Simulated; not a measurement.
Rows from a G0W0 calculation on WSeTe/WSeTe (multilayer of trigonal-prismatic sheets) (G0W0 on PBEsol, plane waves, PAW; PAW set soft_1; 6×6×1 mesh, 494 empty bands, screening to 65 eV, PAW set soft_1 files), in eV. Spin-orbit coupling is left out.

```tsv
row	k	band	start	Σx	Σc at the solution	Vxc
A	Γ	v2	-5.293	-17.488	1.204	-16.218
B	Γ	c1	-2.216	-13.885	-3.706	-18.160
C	(0.167, 0.167, 0.000)	c2	-3.189	-13.471	-3.492	-17.516
D	Γ	v1	-4.662	-18.645	0.620	-18.137
E	(0.167, 0.167, 0.000)	v1	-5.146	-18.797	1.170	-17.669
F	(0.167, 0.167, 0.000)	c1	-3.787	-13.210	-3.243	-16.939
```

Work out each quasiparticle level and how far it moved.

The quasiparticle equation reads E = start + Σx + Σc(E) − Vxc.

```tsv
row	E (eV)	shift (eV)
A	-5.359	−0.066
B	-1.647	+0.568
C	-2.637	+0.552
D	-4.550	+0.112
E	-5.104	+0.042
F	-3.301	+0.486
```

The gap over the computed points goes from 0.87 eV to 1.25 eV.

Limits: not at the basis limit; coarse mesh for a sheet; no spin-orbit coupling.

Cost of the run (G0W0, PBEsol, TeWSe, 6 atoms, k-mesh 6×6×1, cutoff 420 eV, 494 empty bands, screening cutoff 65 eV, contour deformation): 13 min of wall time on 4 threads of Arm Neoverse V1, shared host.

[Paths, hosts, dates, memory and timing lines, banners, echoed tables and standing remarks are left out of the program output.]

[Logs are printed without paths, hosts, clocks, repeated set-up lines and the standing remarks that a program may print on its own settings, such as how far it seeks lower states.]

[Runs of the session that timed out or met a known fault of the program may be left out.]

[Cells called generated may have been cut or substituted from an entry of the Crystallography Open Database or the Materials Project.]

[Hosts, paths, dates, database ids (printed as entryN), source tags and the programs' standing remarks are cut or masked in the printed files.]
